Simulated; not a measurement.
## V wire along [100], 9 atoms a period: bands along the axis

Wanted: the relaxed geometry and the bands of the V wire along [100], 9 atoms a period.

Program: an electronic-structure code. Level of theory: DFT PBE, plane waves, PAW; relaxation of a wire's period; PAW set soft_1, in the first sound run; inputs show where later runs differ. Results are calculated unless marked as measured.

**1. The structure**

The cell holds 9 atoms: 9 V. Cell: a = 12.780 Å, b = 12.780 Å, c = 2.990 Å, α = 90.0°, β = 90.0°, γ = 90.0°. Vacuum lies along a and b. The structure's axis is c.

**2. Relaxation of atoms and period**

Band widths follow the bond lengths, so the wire is relaxed first. The atoms and the third cell vector are free; the box across stays fixed as vacuum. A Fermi-Dirac smearing is set since the result may be a metal. The pressure printed is a third of the stress's trace over the whole box, vacuum included; only the stress along the axis is relaxed.

The input, input.yaml:

```yaml
crystal:
  lattice:
    - [12.78, 0.0, 0.0]
    - [0.0, 12.78, 0.0]
    - [0.0, 0.0, 2.99]
  atoms:
    - { symbol: V, position: [0.266040689, 0.5, 0.0] }
    - { symbol: V, position: [0.5, 0.266040689, 0.0] }
    - { symbol: V, position: [0.5, 0.5, 0.0] }
    - { symbol: V, position: [0.5, 0.733959311, 0.0] }
    - { symbol: V, position: [0.733959311, 0.5, 0.0] }
    - { symbol: V, position: [0.383020344, 0.383020344, 0.5] }
    - { symbol: V, position: [0.383020344, 0.616979656, 0.5] }
    - { symbol: V, position: [0.616979656, 0.383020344, 0.5] }
    - { symbol: V, position: [0.616979656, 0.616979656, 0.5] }
kpoints:
  mp_grid: { grid: [1, 1, 27] }
scf:
  occupations: { method: fermi_dirac, width: 0.05 }
hamiltonian:
  xc: pbe
  pseudopotentials: { kind: paw, paw: { folder: soft_1 } }
relax:
  cell: { fix: [a, b, alpha, beta, gamma] }
  max_steps: 45
  f_tol: 0.03
```

Command:

```
dft run input.yaml --threads 4 --pin off --max-ram 16384MiB --backend cpu --events-out ev --progress --plain --runs-dir out
```

Numbers of over 12 decimals in the logs are rounded to 6 here.

The program printed:

```text
Engine: dft, aarch64-unknown-linux-gnu
Pseudopotentials: kind: paw
Pseudopotential: V, paw, valence charge 13, recommended cutoff 420 eV (normal), soft_1/V.paw
Functional definition: PBE
  parameter kappa = 0.804
  parameter beta = 0.066725
  exchange = pbe_x(kappa = kappa, mu = beta*pi^2/3)
  correlation = pbe_c(beta = beta)
Crystal: 9 atoms, lattice volume = 488.352 Å³
Basis set: ecut = 420 eV, 9425 PW (Γ), exchange–correlation on 180×180×40 points (8 copies of the dense FFT grid, shifted against one another)
Bands: 71, of which v1, the nominal top of the filled ones, is band 59 counted from 1 (58 counted from 0)
Symmetry: 16 space group operations
Space group: P4/mmm (ITA 123), of the structure as read, at distance tolerance 7.9e-5 Å
k-points: 14 of 27
Non-local potential: V, projectors of the file, l = 0: 3, l = 1: 2, l = 2: 3, l = 3: 1
PAW form: soft (Blöchl's): semilocal exchange-correlation on the pseudo side does not see the compensation charge
PAW one-centre angular grid: V, 590 points (default); XC on 64 Gauss nodes
Initial density: superposition of atomic densities (neutral atoms: chi_scale 0, normalization atom)
Initial wavefunctions: pseudopotential atomic-orbital guess
Functional: x = pbe(κ = 0.804, μ = 0.219515), c = pbe(β = 0.066725)
SCF iter   1: F=—  HF=-26215.330855 eV  |F-HF|=—  |Δ(HF+E_count)|=         —  Δρ=7.47e-2  dr2=1.52e2  ethr=3.10e-3  ⟨swp⟩=9.9  Hψ=4589  notcnv=0
preconditioner: auto → LDOS  [metal: Δε(μ)=0.021 eV  Ē_g=3.086 eV  σ=0.050 eV  W_gap=0.10  n_scr=62 (ndim 8)  ℏωp=11.3 eV  f_vac=0.559  D(μ)=16.50/eV (n_scr^D=122)  β→1.0]
SCF iter   2: F=—  HF=-26215.589356 eV  |F-HF|=—  |Δ(HF+E_count)|=   2.59e-1  Δρ=1.29e-1  dr2=3.05e2  ethr=3.10e-3  ⟨swp⟩=8.6  Hψ=5165  notcnv=0  defer=1
SCF iter   3: F=—  HF=-26200.917222 eV  |F-HF|=—  |Δ(HF+E_count)|=    1.47e1  Δρ=3.98e-2  dr2=1.25e1  ethr=3.10e-3  ⟨swp⟩=5.6  Hψ=2870  notcnv=0  defer=1
SCF iter   4: F=—  HF=-26200.512845 eV  |F-HF|=—  |Δ(HF+E_count)|=   4.04e-1  Δρ=2.75e-2  dr2=6.38e0  ethr=3.10e-3  ⟨swp⟩=6.6  Hψ=2742  notcnv=0  defer=2
SCF iter   5: F=—  HF=-26200.019902 eV  |F-HF|=—  |Δ(HF+E_count)|=   4.93e-1  Δρ=9.66e-3  dr2=1.99e0  ethr=3.10e-3  ⟨swp⟩=3.5  Hψ=1615  notcnv=0  defer=1
SCF iter   6: F=—  HF=-26199.918156 eV  |F-HF|=—  |Δ(HF+E_count)|=   1.02e-1  Δρ=4.40e-3  dr2=2.25e-1  ethr=1.70e-3  ⟨swp⟩=4.0  Hψ=1352  notcnv=0  defer=2
SCF iter   7: F=—  HF=-26199.917871 eV  |F-HF|=—  |Δ(HF+E_count)|=   2.85e-4  Δρ=1.61e-3  dr2=2.33e-2  ethr=1.93e-4  ⟨swp⟩=4.1  Hψ=1646  notcnv=0  defer=3
SCF iter   8: F=—  HF=-26199.919552 eV  |F-HF|=—  |Δ(HF+E_count)|=   1.68e-3  Δρ=9.69e-4  dr2=8.48e-3  ethr=1.99e-5  ⟨swp⟩=2.4  Hψ=1423  notcnv=0  defer=1
SCF iter   9: F=—  HF=-26199.919563 eV  |F-HF|=—  |Δ(HF+E_count)|=   1.12e-5  Δρ=2.04e-4  dr2=2.45e-4  ethr=7.25e-6  ⟨swp⟩=2.1  Hψ=1273  notcnv=0  defer=1
SCF iter  10: F=—  HF=-26199.919710 eV  |F-HF|=—  |Δ(HF+E_count)|=   1.47e-4  Δρ=1.00e-4  dr2=1.27e-4  ethr=2.09e-7  ⟨swp⟩=2.9  Hψ=1416  notcnv=0  defer=1
SCF iter  11: F=—  HF=-26199.919743 eV  |F-HF|=—  |Δ(HF+E_count)|=   3.32e-5  Δρ=2.38e-5  dr2=7.06e-6  ethr=1.08e-7  ⟨swp⟩=2.0  Hψ=1296  notcnv=0  defer=1
SCF iter  12: F=—  HF=-26199.920065 eV  |F-HF|=—  |Δ(HF+E_count)|=   3.22e-4  Δρ=6.43e-6  dr2=2.13e-7  ethr=6.03e-9  ⟨swp⟩=2.6  Hψ=1388  notcnv=0  defer=1
SCF iter  13: F=-26199.920065 eV  HF=-26199.920065 eV  |F-HF|=2.70e-8  |Δ(HF+E_count)|=   2.15e-7  Δρ=2.76e-6  dr2=3.65e-8  ethr=8.55e-11  ⟨swp⟩=6.8  Hψ=3536  notcnv=0
SCF 1 converged in 13 iterations: F = -26199.920065 eV  dr2 = 3.65e-8
  greatest PAW one-centre occupation: 1.000 electrons in one spin orbital (limit 2), on the V atom at site 2 (counted from 0), in its partial waves of l = 0
relax step   1: F+E_penalty+E_count = -26199.92006490 eV  Δ(F+E_penalty+E_count) = +0.000e0 eV  max|allowed force component| = 1.545e0 eV/Å  Δτ_max = 0.0000 Å  P = -4.326 GPa  Ω = 488.352 Å³  fix = [a, b, alpha, beta, gamma]  reactions: a -3.839, b -3.839 GPa  (13 SCF iters, dr2 threshold 1.00e-7 eV, accepted)
Crystal: 9 atoms, lattice volume = 465.080 Å³
Basis set: ecut = 420 eV, 9105 PW (Γ), exchange–correlation on 180×180×40 points (8 copies of the dense FFT grid, shifted against one another)
Initial density: handed on by an earlier stage of this run
Initial wavefunctions: those handed on with the density
SCF iter   1: F=—  HF=-26201.843144 eV  |F-HF|=—  |Δ(HF+E_count)|=         —  Δρ=3.13e-2  dr2=1.74e1  ethr=3.10e-3  ⟨swp⟩=14.6  Hψ=5039  notcnv=0
preconditioner: auto → LDOS  [metal: Δε(μ)=0.053 eV  Ē_g=2.754 eV  σ=0.050 eV  W_gap=0.26  n_scr=60 (ndim 8)  ℏωp=11.6 eV  f_vac=0.618  D(μ)=16.06/eV (n_scr^D=122)  β→1.0]
SCF iter   2: F=—  HF=-26201.449010 eV  |F-HF|=—  |Δ(HF+E_count)|=   3.94e-1  Δρ=2.35e-2  dr2=8.56e0  ethr=3.10e-3  ⟨swp⟩=4.7  Hψ=2215  notcnv=0  defer=7
SCF iter   3: F=—  HF=-26200.896247 eV  |F-HF|=—  |Δ(HF+E_count)|=   5.53e-1  Δρ=4.19e-3  dr2=1.09e-1  ethr=3.10e-3  ⟨swp⟩=2.8  Hψ=1579  notcnv=0  defer=8
SCF iter   4: F=—  HF=-26200.900267 eV  |F-HF|=—  |Δ(HF+E_count)|=   4.02e-3  Δρ=2.36e-3  dr2=4.98e-2  ethr=9.33e-5  ⟨swp⟩=3.8  Hψ=2108  notcnv=0  defer=8
SCF iter   5: F=—  HF=-26200.900513 eV  |F-HF|=—  |Δ(HF+E_count)|=   2.46e-4  Δρ=6.99e-4  dr2=2.85e-3  ethr=4.26e-5  ⟨swp⟩=2.0  Hψ=1352  notcnv=0  defer=8
SCF iter   6: F=—  HF=-26200.900921 eV  |F-HF|=—  |Δ(HF+E_count)|=   4.08e-4  Δρ=2.91e-4  dr2=4.87e-4  ethr=2.43e-6  ⟨swp⟩=2.2  Hψ=1406  notcnv=0  defer=8
SCF iter   7: F=—  HF=-26200.901170 eV  |F-HF|=—  |Δ(HF+E_count)|=   2.49e-4  Δρ=1.12e-4  dr2=7.73e-5  ethr=4.16e-7  ⟨swp⟩=2.3  Hψ=1319  notcnv=0  defer=8
SCF iter   8: F=—  HF=-26200.901194 eV  |F-HF|=—  |Δ(HF+E_count)|=   2.43e-5  Δρ=4.08e-5  dr2=7.82e-6  ethr=6.61e-8  ⟨swp⟩=2.9  Hψ=1588  notcnv=0  defer=8
SCF iter   9: F=-26200.901201 eV  HF=-26200.901201 eV  |F-HF|=8.04e-7  |Δ(HF+E_count)|=   6.35e-6  Δρ=1.31e-5  dr2=7.41e-7  ethr=7.69e-10  ⟨swp⟩=4.6  Hψ=4152  notcnv=0
SCF 2 converged in 9 iterations: F = -26200.901201 eV  dr2 = 7.41e-7
relax step   2: F+E_penalty+E_count = -26200.90120134 eV  Δ(F+E_penalty+E_count) = -9.811e-1 eV  max|allowed force component| = 1.550e-1 eV/Å  Δτ_max = 0.1792 Å  P = +0.552 GPa  Ω = 465.080 Å³  energy of the carried Pulay correction = +4.679e-3 eV  fix = [a, b, alpha, beta, gamma]  reactions: a +0.504, b +0.504 GPa  (9 SCF iters, dr2 threshold 9.00e-7 eV, accepted)
Crystal: 9 atoms, lattice volume = 467.239 Å³
Basis set: ecut = 420 eV, 9137 PW (Γ), exchange–correlation on 180×180×40 points (8 copies of the dense FFT grid, shifted against one another)
iter 1 solved again at ethr=4.78e-4 eV; its pass at ethr=3.10e-3 eV (dr2=5.59e-1 eV) is discarded
SCF iter   1: F=—  HF=-26200.940410 eV  |F-HF|=—  |Δ(HF+E_count)|=         —  Δρ=5.42e-3  dr2=5.58e-1  ethr=4.78e-4  ⟨swp⟩=1.1  Hψ=4533  notcnv=0
preconditioner: auto → LDOS  [metal: Δε(μ)=0.050 eV  Ē_g=2.515 eV  σ=0.050 eV  W_gap=0.24  n_scr=60 (ndim 8)  ℏωp=11.5 eV  f_vac=0.609  D(μ)=14.31/eV (n_scr^D=86)  β→1.0]
SCF iter   2: F=—  HF=-26200.942427 eV  |F-HF|=—  |Δ(HF+E_count)|=   2.02e-3  Δρ=5.65e-3  dr2=5.58e-1  ethr=4.77e-4  ⟨swp⟩=2.9  Hψ=1536  notcnv=0
SCF iter   3: F=—  HF=-26200.915275 eV  |F-HF|=—  |Δ(HF+E_count)|=   2.72e-2  Δρ=1.86e-3  dr2=6.02e-2  ethr=4.77e-4  ⟨swp⟩=1.9  Hψ=1138  notcnv=0
SCF iter   4: F=—  HF=-26200.913638 eV  |F-HF|=—  |Δ(HF+E_count)|=   1.64e-3  Δρ=4.47e-4  dr2=2.69e-3  ethr=5.15e-5  ⟨swp⟩=2.0  Hψ=1495  notcnv=0
SCF iter   5: F=—  HF=-26200.913505 eV  |F-HF|=—  |Δ(HF+E_count)|=   1.33e-4  Δρ=1.33e-4  dr2=1.67e-4  ethr=2.30e-6  ⟨swp⟩=2.1  Hψ=1322  notcnv=0
SCF iter   6: F=—  HF=-26200.913585 eV  |F-HF|=—  |Δ(HF+E_count)|=   7.96e-5  Δρ=4.85e-5  dr2=1.43e-5  ethr=1.43e-7  ⟨swp⟩=2.6  Hψ=1408  notcnv=0
SCF iter   7: F=—  HF=-26200.913587 eV  |F-HF|=—  |Δ(HF+E_count)|=   2.09e-6  Δρ=1.62e-5  dr2=1.14e-6  ethr=1.23e-8  ⟨swp⟩=2.9  Hψ=1391  notcnv=0
SCF iter   8: F=-26200.913588 eV  HF=-26200.913588 eV  |F-HF|=7.89e-8  |Δ(HF+E_count)|=   7.28e-7  Δρ=6.80e-6  dr2=2.19e-7  ethr=7.69e-10  ⟨swp⟩=5.0  Hψ=3262  notcnv=0
SCF 3 converged in 8 iterations: F = -26200.913588 eV  dr2 = 2.19e-7
relax step   3: F+E_penalty+E_count = -26200.91358770 eV  Δ(F+E_penalty+E_count) = -1.239e-2 eV  max|allowed force component| = 3.795e-2 eV/Å  Δτ_max = 0.0206 Å  P = -0.114 GPa  Ω = 467.239 Å³  energy of the carried Pulay correction = +4.235e-3 eV  fix = [a, b, alpha, beta, gamma]  reactions: a -0.127, b -0.127 GPa  (8 SCF iters, dr2 threshold 9.00e-7 eV, accepted)
Crystal: 9 atoms, lattice volume = 467.266 Å³
iter 1 solved again at ethr=1.45e-5 eV; its pass at ethr=3.10e-3 eV (dr2=1.69e-2 eV) is discarded
SCF iter   1: F=—  HF=-26200.914926 eV  |F-HF|=—  |Δ(HF+E_count)|=         —  Δρ=1.01e-3  dr2=1.77e-2  ethr=1.45e-5  ⟨swp⟩=1.4  Hψ=4023  notcnv=0
preconditioner: auto → LDOS  [metal: Δε(μ)=0.033 eV  Ē_g=2.550 eV  σ=0.050 eV  W_gap=0.16  n_scr=60 (ndim 8)  ℏωp=11.5 eV  f_vac=0.610  D(μ)=14.23/eV (n_scr^D=86)  β→1.0]
SCF iter   2: F=—  HF=-26200.914654 eV  |F-HF|=—  |Δ(HF+E_count)|=   2.72e-4  Δρ=8.00e-4  dr2=1.29e-2  ethr=1.45e-5  ⟨swp⟩=2.0  Hψ=1363  notcnv=0
SCF iter   3: F=—  HF=-26200.914040 eV  |F-HF|=—  |Δ(HF+E_count)|=   6.14e-4  Δρ=1.78e-4  dr2=4.24e-4  ethr=1.11e-5  ⟨swp⟩=2.0  Hψ=1091  notcnv=0
SCF iter   4: F=—  HF=-26200.914060 eV  |F-HF|=—  |Δ(HF+E_count)|=   2.01e-5  Δρ=9.09e-5  dr2=5.61e-5  ethr=3.62e-7  ⟨swp⟩=2.1  Hψ=1356  notcnv=0
SCF iter   5: F=—  HF=-26200.914154 eV  |F-HF|=—  |Δ(HF+E_count)|=   9.42e-5  Δρ=2.47e-5  dr2=3.91e-6  ethr=4.79e-8  ⟨swp⟩=2.1  Hψ=1286  notcnv=0
SCF iter   6: F=—  HF=-26200.914155 eV  |F-HF|=—  |Δ(HF+E_count)|=   2.83e-7  Δρ=9.80e-6  dr2=5.38e-7  ethr=3.34e-9  ⟨swp⟩=3.0  Hψ=1448  notcnv=0
SCF iter   7: F=-26200.914155 eV  HF=-26200.914155 eV  |F-HF|=1.00e-8  |Δ(HF+E_count)|=   6.88e-8  Δρ=3.58e-6  dr2=6.68e-8  ethr=7.69e-11  ⟨swp⟩=5.1  Hψ=3471  notcnv=0
SCF 4 converged in 7 iterations: F = -26200.914155 eV  dr2 = 6.68e-8
relax step   4: F+E_penalty+E_count = -26200.91415470 eV  Δ(F+E_penalty+E_count) = -5.670e-4 eV  max|allowed force component| = 2.398e-3 eV/Å  Δτ_max = 0.0045 Å  P = -0.008 GPa  Ω = 467.266 Å³  energy of the carried Pulay correction = +4.230e-3 eV  fix = [a, b, alpha, beta, gamma]  reactions: a -0.010, b -0.010 GPa  (7 SCF iters, dr2 threshold 9.00e-8 eV, accepted)
Initial wavefunctions: pseudopotential atomic-orbital guess (no wavefunctions were taken with the density)
iter 1 solved again at ethr=9.38e-7 eV; its pass at ethr=3.10e-3 eV (dr2=1.10e-3 eV) is discarded
SCF iter   1: F=—  HF=-26200.908860 eV  |F-HF|=—  |Δ(HF+E_count)|=         —  Δρ=6.30e-5  dr2=2.28e-6  ethr=9.38e-7  ⟨swp⟩=5.0  Hψ=7149  notcnv=0
eigensolver tolerance schedule: the retry pair's looser diagonalisation over-reported the residual by 480.79 of it (diagonalisation noise at 0.17 of the residual, at the tolerance the schedule requests for it); recorded, not acted on — ethr = c·dr2/N_el stays at c = 1.0e-1
preconditioner: auto → LDOS  [metal: Δε(μ)=0.035 eV  Ē_g=2.545 eV  σ=0.050 eV  W_gap=0.17  n_scr=60 (ndim 8)  ℏωp=11.5 eV  f_vac=0.611  D(μ)=14.22/eV (n_scr^D=86)  β→1.0]
SCF iter   2: F=—  HF=-26200.908969 eV  |F-HF|=—  |Δ(HF+E_count)|=   1.09e-4  Δρ=5.75e-5  dr2=1.64e-5  ethr=1.95e-9  ⟨swp⟩=4.1  Hψ=2435  notcnv=0
SCF iter   3: F=—  HF=-26200.908965 eV  |F-HF|=—  |Δ(HF+E_count)|=   3.31e-6  Δρ=2.10e-5  dr2=1.89e-6  ethr=1.95e-9  ⟨swp⟩=3.2  Hψ=1945  notcnv=0
SCF iter   4: F=—  HF=-26200.908965 eV  |F-HF|=—  |Δ(HF+E_count)|=   3.17e-7  Δρ=6.62e-6  dr2=4.37e-7  ethr=1.62e-9  ⟨swp⟩=2.3  Hψ=1862  notcnv=0
SCF iter   5: F=—  HF=-26200.908965 eV  |F-HF|=—  |Δ(HF+E_count)|=   4.50e-8  Δρ=2.10e-6  dr2=3.63e-8  ethr=3.74e-10  ⟨swp⟩=2.6  Hψ=1436  notcnv=0
SCF iter   6: F=—  HF=-26200.908965 eV  |F-HF|=—  |Δ(HF+E_count)|=   2.71e-9  Δρ=1.16e-6  dr2=1.35e-8  ethr=3.11e-11  ⟨swp⟩=2.4  Hψ=1356  notcnv=0
SCF iter   7: F=—  HF=-26200.908965 eV  |F-HF|=—  |Δ(HF+E_count)|=  7.35e-10  Δρ=2.46e-7  dr2=6.18e-10  ethr=1.16e-11  ⟨swp⟩=2.1  Hψ=1307  notcnv=0
SCF iter   8: F=—  HF=-26200.908965 eV  |F-HF|=—  |Δ(HF+E_count)|=  2.91e-11  Δρ=1.48e-7  dr2=1.37e-10  ethr=1.00e-12  ⟨swp⟩=2.5  Hψ=1396  notcnv=0
SCF iter   9: F=-26200.908965 eV  HF=-26200.908965 eV  |F-HF|=4.73e-11  |Δ(HF+E_count)|=  7.28e-12  Δρ=5.02e-8  dr2=1.19e-11  ethr=1.00e-12  ⟨swp⟩=5.7  Hψ=3214  notcnv=0
SCF 5 converged in 9 iterations: F = -26200.908965 eV  dr2 = 1.19e-11
relax step   5: F+E_penalty+E_count = -26200.90896495 eV  Δ(F+E_penalty+E_count) = +5.190e-3 eV  max|allowed force component| = 1.313e-3 eV/Å  Δτ_max = 0.0000 Å  P = +0.001 GPa  Ω = 467.266 Å³  fix = [a, b, alpha, beta, gamma]  reactions: a +0.002, b +0.002 GPa  stress off target by 1.36e-3 GPa on what of the cell is left free  SCF on the basis re-selected at this cell (its energy is not comparable with the rows above)  (9 SCF iters)
basis re-selected at this cell: Δ(F+E_penalty+E_count) = +5.190e-3 eV, ΔP = +0.009 GPa vs the last step (what re-selecting the basis moved, of the pressure what is left beyond the Pulay correction that the steps carried, after the strain that the cell walked since its last selection, with what the two solves' SCF thresholds leave and, on support functions, any second-order correction that the steps lacked; it is no m [...]
SCF converged after 9 iterations
Free energy (F): -26200.908965 eV
Harris-Foulkes:  -26200.908965 eV  (|F-HF|=4.73e-11)
Internal energy: -26200.787378 eV  (E = F + TS)
E sigma→0 (E₀):  -26200.848172 eV
Entropy (-TS):   -0.121587 eV (-13.510 meV/atom)
Fermi energy:    1.597035 eV
--- Per-component energies (eV) ---
  E_band       = -3067.592045
  E_kinetic    = 2658.839005
  E_local      = -61613.161636  (includes V_loc(G=0)·N_el)
  E_nonlocal   = 753.209208
  E_hartree    = 29175.800408
  E_xc         = -1026.189613
  E_vxc        = -1297.255895  (∫ρ·V_xc dr)
  E_paw        = -10136.128313  (= ΣΔE_a)
  E_vpaw       = -1920.832712  (= ΣTr[D̂ρ^β])
  E_aug_tail   = 0.009486  (compensation charges beyond the density's cutoff)
  E_ewald      = 13986.834075
  E_smearing   = -0.121587  (= −TS)
  E_closure    = 0.000000  (closes the sum)
  Σ components = -26200.908965   (vs F -26200.908965, Δ=0.00e0)
--- Forces (eV/Å), atoms counted from 1 ---
  atom   1  V      0.00095197     0.00000000     0.00000000
  atom   2  V      0.00000000     0.00095197     0.00000000
  atom   3  V      0.00000000     0.00000000     0.00000000
  atom   4  V      0.00000000    -0.00095197     0.00000000
  atom   5  V     -0.00095197     0.00000000     0.00000000
  atom   6  V     -0.00131260    -0.00131260     0.00000000
  atom   7  V     -0.00131260     0.00131260     0.00000000
  atom   8  V      0.00131260    -0.00131260     0.00000000
  atom   9  V      0.00131260     0.00131260     0.00000000
  max |Σ_I F_I| component: 6.51e-19 eV/Å
--- Stress (GPa, compression-positive) ---
        0.002284       0.000000       0.000000
        0.000000       0.002284       0.000000
        0.000000       0.000000      -0.001363
  P = ⅓ Tr σ = 0.0011 GPa (0.011 kbar)
--- Relaxed structure (4 steps of the walk, 4 accepted, 1 SCFs on fresh bases) ---
  F+E_penalty+E_count = -26200.90896495 eV   max|allowed force component| = 1.313e-3 eV/Å   (the final SCF, on the basis selected at the relaxed cell)
  cell:  # Å, volume = 467.2658 Å³
    - [12.78, 0.0, 0.0]
    - [0.0, 12.78, 0.0]
    - [0.0, 0.0, 2.860898]
  atoms:
    - { symbol: V, position: [0.279468, 0.5, 0.0] }
    - { symbol: V, position: [0.5, 0.279468, 0.0] }
    - { symbol: V, position: [0.5, 0.5, 0.0] }
    - { symbol: V, position: [0.5, 0.720532, 0.0] }
    - { symbol: V, position: [0.720532, 0.5, 0.0] }
    - { symbol: V, position: [0.385582, 0.385582, 0.500000] }
    - { symbol: V, position: [0.385582, 0.614418, 0.500000] }
    - { symbol: V, position: [0.614418, 0.385582, 0.500000] }
    - { symbol: V, position: [0.614418, 0.614418, 0.500000] }
```

It took 45 s on 4 threads of Arm Neoverse V2, shared host; peak memory 1.3 GiB; 2.9 min of CPU time.

This run has no spin polarisation, although V can carry a moment.

(Continued in part 2 of 2.)

[Logs are printed without paths, hosts, clocks, repeated set-up lines and the standing remarks that a program may print on its own settings, such as how far it seeks lower states.]

[Hosts, paths, dates, database ids (printed as entryN), source tags and the programs' standing remarks are cut or masked in the printed files.]
